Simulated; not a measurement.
# SiC/AlN/NbC: a contact from a semiconductor to a metal, part 2 of 3

Wanted: barrier heights, local density of states and T(E) for SiC/AlN/NbC. The semiconductor is SiC zinc blende(111), undoped, with its far face capped by hydrogen, and the metal is NbC rock salt(111), with AlN zinc blende(111) between them (whole bilayers). After relaxation the nearest pair at the metal is Nb–Al at 3.16 Å, at a slant. The common net has a side of 3.104 Å, which strains the semiconductor by +0.2 %, the layer between by -0.2 % and the metal by -2.5 %, against typed lattice constants near PBE's. The first steps treat the bulk crystals alone.

PBE DFT, plane waves, PAW files (the session's first sound run).

So far, transmission at the Fermi level (a spin, zone mean): step 5 (the contact's transmission, atomic planes in the barrier 4 …) 0.00293. Also channels of the lower lead: step 5 0.0278.

### Step 6. The contact's transmission, atomic planes in the barrier 6, gap between the electrodes 10.27 Å

System of this step: SiC/AlN/NbC. The cell holds 34 atoms: 13 C, 7 Si, 3 N, 3 Al, 7 Nb and 1 H. Its edges and angles: a = 3.104 Å, b = 3.104 Å, c = 56.839 Å, α = 90.0°, β = 90.0°, γ = 120.0°. Regions: left electrode, 14 atoms (7 C and 7 Si); barrier, 6 atoms (3 N and 3 Al); right electrode, 13 atoms (7 Nb and 6 C). Vacuum lies along c.

A thicker layer between them.

input.yaml

```yaml
crystal:
  lattice:
    - [3.104, 0.0, 0.0]
    - [-1.552, 2.6881428533, 0.0]
    - [0.0, 0.0, 56.8394992107]
  atoms:
    - { symbol: C, position: [0.66666667, 0.33333333, 0.1425065335] }
    - { symbol: Si, position: [0.0, 0.0, 0.1536009473] }
    - { symbol: C, position: [0.0, 0.0, 0.1869736255] }
    - { symbol: Si, position: [0.33333333, 0.66666667, 0.1980680393] }
    - { symbol: C, position: [0.33333333, 0.66666667, 0.2314407175] }
    - { symbol: Si, position: [0.66666667, 0.33333333, 0.2425351313] }
    - { symbol: C, position: [0.66666667, 0.33333333, 0.2759078095] }
    - { symbol: Si, position: [0.0, 0.0, 0.2870022233] }
    - { symbol: C, position: [0.0, 0.0, 0.3203749015] }
    - { symbol: Si, position: [0.33333333, 0.66666667, 0.3314693152] }
    - { symbol: C, position: [0.33333333, 0.66666667, 0.3648419935] }
    - { symbol: Si, position: [0.66666667, 0.33333333, 0.3759364072] }
    - { symbol: C, position: [0.66666667, 0.33333333, 0.4095272238] }
    - { symbol: Si, position: [0.0, 0.0, 0.4200490346] }
    - { symbol: "N", position: [0.0, 0.0, 0.4516934269] }
    - { symbol: Al, position: [0.33333333, 0.66666667, 0.464008405] }
    - { symbol: "N", position: [0.33333333, 0.66666667, 0.4966168837] }
    - { symbol: Al, position: [0.66666667, 0.33333333, 0.5089410062] }
    - { symbol: "N", position: [0.66666667, 0.33333333, 0.5416778474] }
    - { symbol: Al, position: [0.0, 0.0, 0.5549190308] }
    - { symbol: Nb, position: [0.33333333, 0.66666667, 0.6007274574] }
    - { symbol: C, position: [0.66666667, 0.33333333, 0.6217801399] }
    - { symbol: Nb, position: [0.0, 0.0, 0.6455374604] }
    - { symbol: C, position: [0.33333333, 0.66666667, 0.6686683349] }
    - { symbol: Nb, position: [0.66666667, 0.33333333, 0.6917992094] }
    - { symbol: C, position: [0.0, 0.0, 0.7149300839] }
    - { symbol: Nb, position: [0.33333333, 0.66666667, 0.7380609584] }
    - { symbol: C, position: [0.66666667, 0.33333333, 0.761191833] }
    - { symbol: Nb, position: [0.0, 0.0, 0.7843227075] }
    - { symbol: C, position: [0.33333333, 0.66666667, 0.807453582] }
    - { symbol: Nb, position: [0.66666667, 0.33333333, 0.8305844565] }
    - { symbol: C, position: [0.0, 0.0, 0.8537153311] }
    - { symbol: Nb, position: [0.33333333, 0.66666667, 0.8768462056] }
    - { symbol: H, position: [0.66666667, 0.33333333, 0.1231537944] }
kpoints:
  mp_grid: { grid: [12, 12, 1] }
scf:
  occupations: { method: fermi_dirac, width: 0.1 }
  max_iter: 150
hamiltonian:
  xc: pbe
efield:
  axis: 3
  dipole_correction: true
output:
  transmission:
    kmesh: [18, 18]
    e_range: [-2.5, 2.5]
    de: 0.05
    leads: [[5, 7], [26, 28]]
  dos: { projected: true, e_range: [-6, 5], de: 0.05 }
  write_potential: true
  write_density: true
  volumetric_format: npy
```

Started as:

```
> dft run input.yaml --threads 4 --pin off --max-ram 16384MiB --backend cpu --events-out ev --progress --plain --runs-dir out
```

The job ended after 2.9 min (4 threads of Arm Neoverse V2, shared host; peak memory 2.4 GiB; 11 min of CPU time).

This step gave:

```
free energy                                         : -42375.0648 eV
Fermi energy                                        : 9.887 eV
transmission at the Fermi level (a spin, zone mean) : 0.001293
potential step in the lower lead                    : 112.8 meV
potential step in the upper lead                    : 75.4 meV
```

One spin. Transmission, zone mean against energy, zero at the Fermi level:

energy (eV), transmission, zone mean and a bar:
```
    -2.50      0.001 
    -2.35      0.002 
    -2.25      0.000 
    -2.10      0.000 
    -1.95      0.001 
    -1.80      0.003 #
    -1.70      0.001 
    -1.55      0.000 
    -1.40      0.000 
    -1.30      0.000 
    -1.15      0.000 
    -1.00      0.000 
    -0.90      0.000 
    -0.75      0.000 
    -0.60      0.000 
    -0.45      0.000 
    -0.35      0.000 
    -0.20      0.000 
    -0.05      0.000 
     0.00      0.001 
     0.05      0.002 #
     0.20      0.032 ########
     0.35      0.069 #################
     0.45      0.030 #######
     0.60      0.016 ####
     0.75      0.010 ##
     0.90      0.008 ##
     1.00      0.008 ##
     1.15      0.008 ##
     1.30      0.012 ###
     1.40      0.017 ####
     1.55      0.018 ####
     1.70      0.032 ########
     1.80      0.036 #########
     1.95      0.051 ############
     2.05      0.079 ###################
     2.10      0.071 #################
     2.25      0.082 ####################
     2.35      0.114 ############################
     2.45      0.124 ##############################
     2.50      0.114 ###########################
```

One spin. Open channels, zone mean against energy, zero at the Fermi level:

| energy (eV) | lower lead | upper lead |
| --- | --- | --- |
| -2.400 | 0.824 | 0.593 |
| -2.200 | 0.620 | 0.444 |
| -2.000 | 0.435 | 0.333 |
| -1.800 | 0.287 | 0.352 |
| -1.600 | 0.102 | 0.367 |
| -1.400 | 0 | 0.525 |
| -1.200 | 0 | 0.657 |
| -1.000 | 0 | 0.787 |
| -0.800 | 0 | 0.917 |
| -0.600 | 0 | 0.892 |
| -0.400 | 0 | 1.08 |
| -0.200 | 0 | 1.15 |
| 0.000 | 0.0278 | 1.13 |
| 0.200 | 0.0648 | 1.31 |
| 0.400 | 0.120 | 1.34 |
| 0.600 | 0.176 | 1.40 |
| 0.800 | 0.213 | 1.43 |
| 1.000 | 0.306 | 1.75 |
| 1.200 | 0.343 | 1.71 |
| 1.400 | 0.361 | 1.60 |
| 1.600 | 0.472 | 1.71 |
| 1.800 | 0.565 | 1.97 |
| 2.000 | 0.602 | 2.17 |
| 2.200 | 0.639 | 1.81 |
| 2.400 | 0.843 | 1.65 |

Transmission over k1 and k2. At 0.0000 eV from the Fermi level.

Ten even steps from '_' (0.0000) to '@' (0.0723):
```
__==______________==________________
____________________________________
____________________________________
____________________________________
____________________________________
____________________________________
____________________________________
____________________________________
@@==______________________________==
____________________________________
____________________________________
____________________________________
____________________________________
____________________________________
____________________________________
____________________________________
__________________==______________==
@@________________@@________________
```
Columns: k1 (b1) from -0.5 to 0.444; rows upwards: k2 (b2) from -0.5 to 0.444.

Projected DOS an atom over height of the atomic layer and energy from the Fermi level. Layers: H C Si C Si C Si C Si C Si C Si C Si N Al N Al N Al Nb C Nb C Nb C Nb C Nb C Nb C Nb; projections on atoms miss part of the total, and the computed bands can run out at the top of the range; a column is the mean of 3 neighbouring layers, the last of those left over.

Ten even steps from '0' (0.00 states/eV) to '9' (2.04 states/eV), each cell a mean:
```
100000120002
111110121112
111111121112
112111045846
000111052435
000011053537
000000042439
000000021325
000000022314
000000021215
000000021109
000000021117
000000120015
000000131112
011100000000
132200101111
132311211222
132323243244
132224267873
122323145552
121224122221
111212112221
```
Columns: height of the atomic layer (Å) from 7.94 to 49.8 (not evenly spaced); rows upwards: energy from the Fermi level (eV) from -6 to 5.

The semiconductor's channels close between -1.55 and -0.10 eV. In the worse lead the potential repeats within 113 meV, which the program flags as too much for a lead, so a field runs through the lead, as a polar stacking gives, or the lead is short. At one or more of this run's solves the program warned of density in the dipole ramp over its bound, where dipole, forces and levels can be off.

### Step 7. The contact's transmission, atomic planes in the barrier 8, gap between the electrodes 12.83 Å

System of this step: SiC/AlN/NbC. The cell holds 36 atoms: 13 C, 7 Si, 4 N, 4 Al, 7 Nb and 1 H. Cell: a = 3.104 Å, b = 3.104 Å, c = 59.401 Å, α = 90.0°, β = 90.0°, γ = 120.0°. Regions: left electrode, 14 atoms (7 C and 7 Si); barrier, 8 atoms (4 N and 4 Al); right electrode, 13 atoms (7 Nb and 6 C). Vacuum lies along c.

input.yaml

```yaml
crystal:
  lattice:
    - [3.104, 0.0, 0.0]
    - [-1.552, 2.6881428533, 0.0]
    - [0.0, 0.0, 59.4007418172]
  atoms:
    - { symbol: C, position: [0.66666667, 0.33333333, 0.1363619334] }
    - { symbol: Si, position: [0.0, 0.0, 0.1469779779] }
    - { symbol: C, position: [0.0, 0.0, 0.1789116923] }
    - { symbol: Si, position: [0.33333333, 0.66666667, 0.1895277368] }
    - { symbol: C, position: [0.33333333, 0.66666667, 0.2214614511] }
    - { symbol: Si, position: [0.66666667, 0.33333333, 0.2320774957] }
    - { symbol: C, position: [0.66666667, 0.33333333, 0.26401121] }
    - { symbol: Si, position: [0.0, 0.0, 0.2746272545] }
    - { symbol: C, position: [0.0, 0.0, 0.3065609688] }
    - { symbol: Si, position: [0.33333333, 0.66666667, 0.3171770134] }
    - { symbol: C, position: [0.33333333, 0.66666667, 0.3491107277] }
    - { symbol: Si, position: [0.66666667, 0.33333333, 0.3597267722] }
    - { symbol: C, position: [0.66666667, 0.33333333, 0.3918692191] }
    - { symbol: Si, position: [0.0, 0.0, 0.4019373503] }
    - { symbol: "N", position: [0.0, 0.0, 0.4322172989] }
    - { symbol: Al, position: [0.33333333, 0.66666667, 0.4440012795] }
    - { symbol: "N", position: [0.33333333, 0.66666667, 0.4752037451] }
    - { symbol: Al, position: [0.66666667, 0.33333333, 0.4869964757] }
    - { symbol: "N", position: [0.66666667, 0.33333333, 0.518321769] }
    - { symbol: Al, position: [0.0, 0.0, 0.5301144997] }
    - { symbol: "N", position: [0.0, 0.0, 0.5614397929] }
    - { symbol: Al, position: [0.33333333, 0.66666667, 0.5741100427] }
    - { symbol: Nb, position: [0.66666667, 0.33333333, 0.6179433004] }
    - { symbol: C, position: [0.0, 0.0, 0.6380882329] }
    - { symbol: Nb, position: [0.33333333, 0.66666667, 0.6608211846] }
    - { symbol: C, position: [0.66666667, 0.33333333, 0.6829547015] }
    - { symbol: Nb, position: [0.0, 0.0, 0.7050882185] }
    - { symbol: C, position: [0.33333333, 0.66666667, 0.7272217354] }
    - { symbol: Nb, position: [0.66666667, 0.33333333, 0.7493552523] }
    - { symbol: C, position: [0.0, 0.0, 0.7714887692] }
    - { symbol: Nb, position: [0.33333333, 0.66666667, 0.7936222862] }
    - { symbol: C, position: [0.66666667, 0.33333333, 0.8157558031] }
    - { symbol: Nb, position: [0.0, 0.0, 0.83788932] }
    - { symbol: C, position: [0.33333333, 0.66666667, 0.8600228369] }
    - { symbol: Nb, position: [0.66666667, 0.33333333, 0.8821563538] }
    - { symbol: H, position: [0.66666667, 0.33333333, 0.1178436462] }
kpoints:
  mp_grid: { grid: [12, 12, 1] }
scf:
  occupations: { method: fermi_dirac, width: 0.1 }
  max_iter: 150
hamiltonian:
  xc: pbe
efield:
  axis: 3
  dipole_correction: true
output:
  transmission:
    kmesh: [18, 18]
    e_range: [-2.5, 2.5]
    de: 0.05
    leads: [[5, 7], [28, 30]]
  dos: { projected: true, e_range: [-6, 5], de: 0.05 }
  write_potential: true
  write_density: true
  volumetric_format: npy
```

The job ended after 3.5 min (4 threads; peak memory 2.6 GiB; 14 min of CPU time).

The semiconductor's channels close between -1.55 and -0.10 eV. In the worse lead the potential repeats within 113 meV, which the program flags as too much for a lead, so a field runs through the lead, as a polar stacking gives, or the lead is short. At one or more of this run's solves the program warned of density in the dipole ramp over its bound, where dipole, forces and levels can be off.

### Step 8. Side by side

Times are for 4 threads of Arm Neoverse V2, shared host. The runs compared:

```
no.  gap between the electrodes (Å)  potential step in the lower lead (meV)     time  memory (GiB)
  1                            7.71                                    99.6  2.6 min           2.2
  2                           10.27                                   112.8  2.9 min           2.4
  3                           12.83                                   113.3  3.5 min           2.6
```

The runs together. Transmission, zone mean against energy, zero at the Fermi level:

| energy (eV) | 7.71 | 10.27 | 12.83 |
| --- | --- | --- | --- |
| -2.50 | 0.00975 | 0.00109 | 0.00194 |
| -2.35 | 0.00328 | 0.00199 | 1.4e-4 |
| -2.15 | 0.00365 | 4.1e-4 | 5.7e-5 |
| -2.00 | 0.00522 | 6.0e-4 | 8.9e-5 |
| -1.80 | 0.0159 | 0.00263 | 3.7e-4 |
| -1.75 | 0.0164 | 0.00334 | 6.4e-4 |
| -1.65 | 0.00666 | 0.00267 | 2.5e-4 |
| -1.45 | 0 | 0 | 0 |
| -1.30 | 0 | 0 | 0 |
| -1.10 | 0 | 0 | 0 |
| -0.95 | 0 | 0 | 0 |
| -0.80 | 0 | 0 | 0 |
| -0.60 | 0 | 0 | 0 |
| -0.45 | 0 | 0 | 0 |
| -0.25 | 0 | 0 | 0 |
| -0.10 | 6.4e-4 | 2.3e-4 | 6.0e-5 |
| 0.00 | 0.00293 | 0.00129 | 3.8e-4 |
| 0.10 | 0.0112 | 0.00720 | 0.00241 |
| 0.25 | 0.0378 | 0.0559 | 0.0381 |
| 0.40 | 0.0896 | 0.0456 | 0.0216 |
| 0.45 | 0.0747 | 0.0298 | 0.0142 |
| 0.60 | 0.0377 | 0.0158 | 0.00763 |
| 0.80 | 0.0255 | 0.00925 | 0.00576 |
| 0.95 | 0.0241 | 0.00830 | 0.00608 |
| 1.10 | 0.0145 | 0.00718 | 0.00689 |
| 1.30 | 0.0253 | 0.0124 | 0.0120 |
| 1.45 | 0.0263 | 0.0151 | 0.0158 |
| 1.65 | 0.0626 | 0.0273 | 0.0219 |
| 1.80 | 0.0583 | 0.0358 | 0.0308 |
| 2.00 | 0.0836 | 0.0693 | 0.0543 |
| 2.05 | 0.0919 | 0.0790 | 0.0588 |
| 2.15 | 0.0641 | 0.0678 | 0.0441 |
| 2.35 | 0.113 | 0.114 | 0.0612 |
| 2.40 | 0.114 | 0.120 | 0.0665 |
| 2.50 | 0.0991 | 0.114 | 0.0609 |

[end of part 2 of 3]

[Logs are printed without paths, hosts, clocks, repeated set-up lines and the standing remarks that a program may print on its own settings, such as how far it seeks lower states.]

[Hosts, paths, dates, database ids (printed as entryN), source tags and the programs' standing remarks are cut or masked in the printed files.]
